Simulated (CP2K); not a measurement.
Two runs for the O K edge of 2-pyridone. Run A: CP2K XAS_TDP, all-electron GAPW, PBEh(45%), aug-cc-pVDZ, TDA, no relativity. Run B differs in one setting.

First lines with a strength over 0.0015. A:

```csv
atom,energy (eV),states,"strength, one atom"
O1 (bonded to C),527.28,1,0.0303
,529.46,1,0.0025
,531.68,1,0.0017
,532.12,1,0.0024
,533.68,1,0.0044
```

B:

```
            atom  energy (eV)  states  strength, one atom
O1 (bonded to C)       528.23       1              0.0303
                       530.41       1              0.0025
                       532.62       1              0.0017
                       533.07       1              0.0023
                       534.62       1              0.0043
```

Question: Which was it: the functional, scalar relativity switched on, GW2X switched on, the basis?

Scalar relativity switched on. Relativity shifts all lines of an element by nearly the same amount and keeps their strengths. Against PBEh(45%) in aug-cc-pVDZ, the leading line moves by +0.95 eV, to 528.23 eV.

Run times and hardware (CP2K, core-level spectrum, PBEh(45%), all-electron, C5H5NO, 12 atoms, basis aug-cc-pVDZ): 2 runs, 62 to 66 s each, on 4 threads of Arm Neoverse V2, shared host.

[Banner, clock and machine lines of the logs are left out without a mark of their own.]

[Logs are printed without paths, hosts, clocks, repeated set-up lines and the standing remarks that a program may print on its own settings, such as how far it seeks lower states.]

[Hosts, paths, dates, database ids (printed as entryN), source tags and the programs' standing remarks are cut or masked in the printed files.]
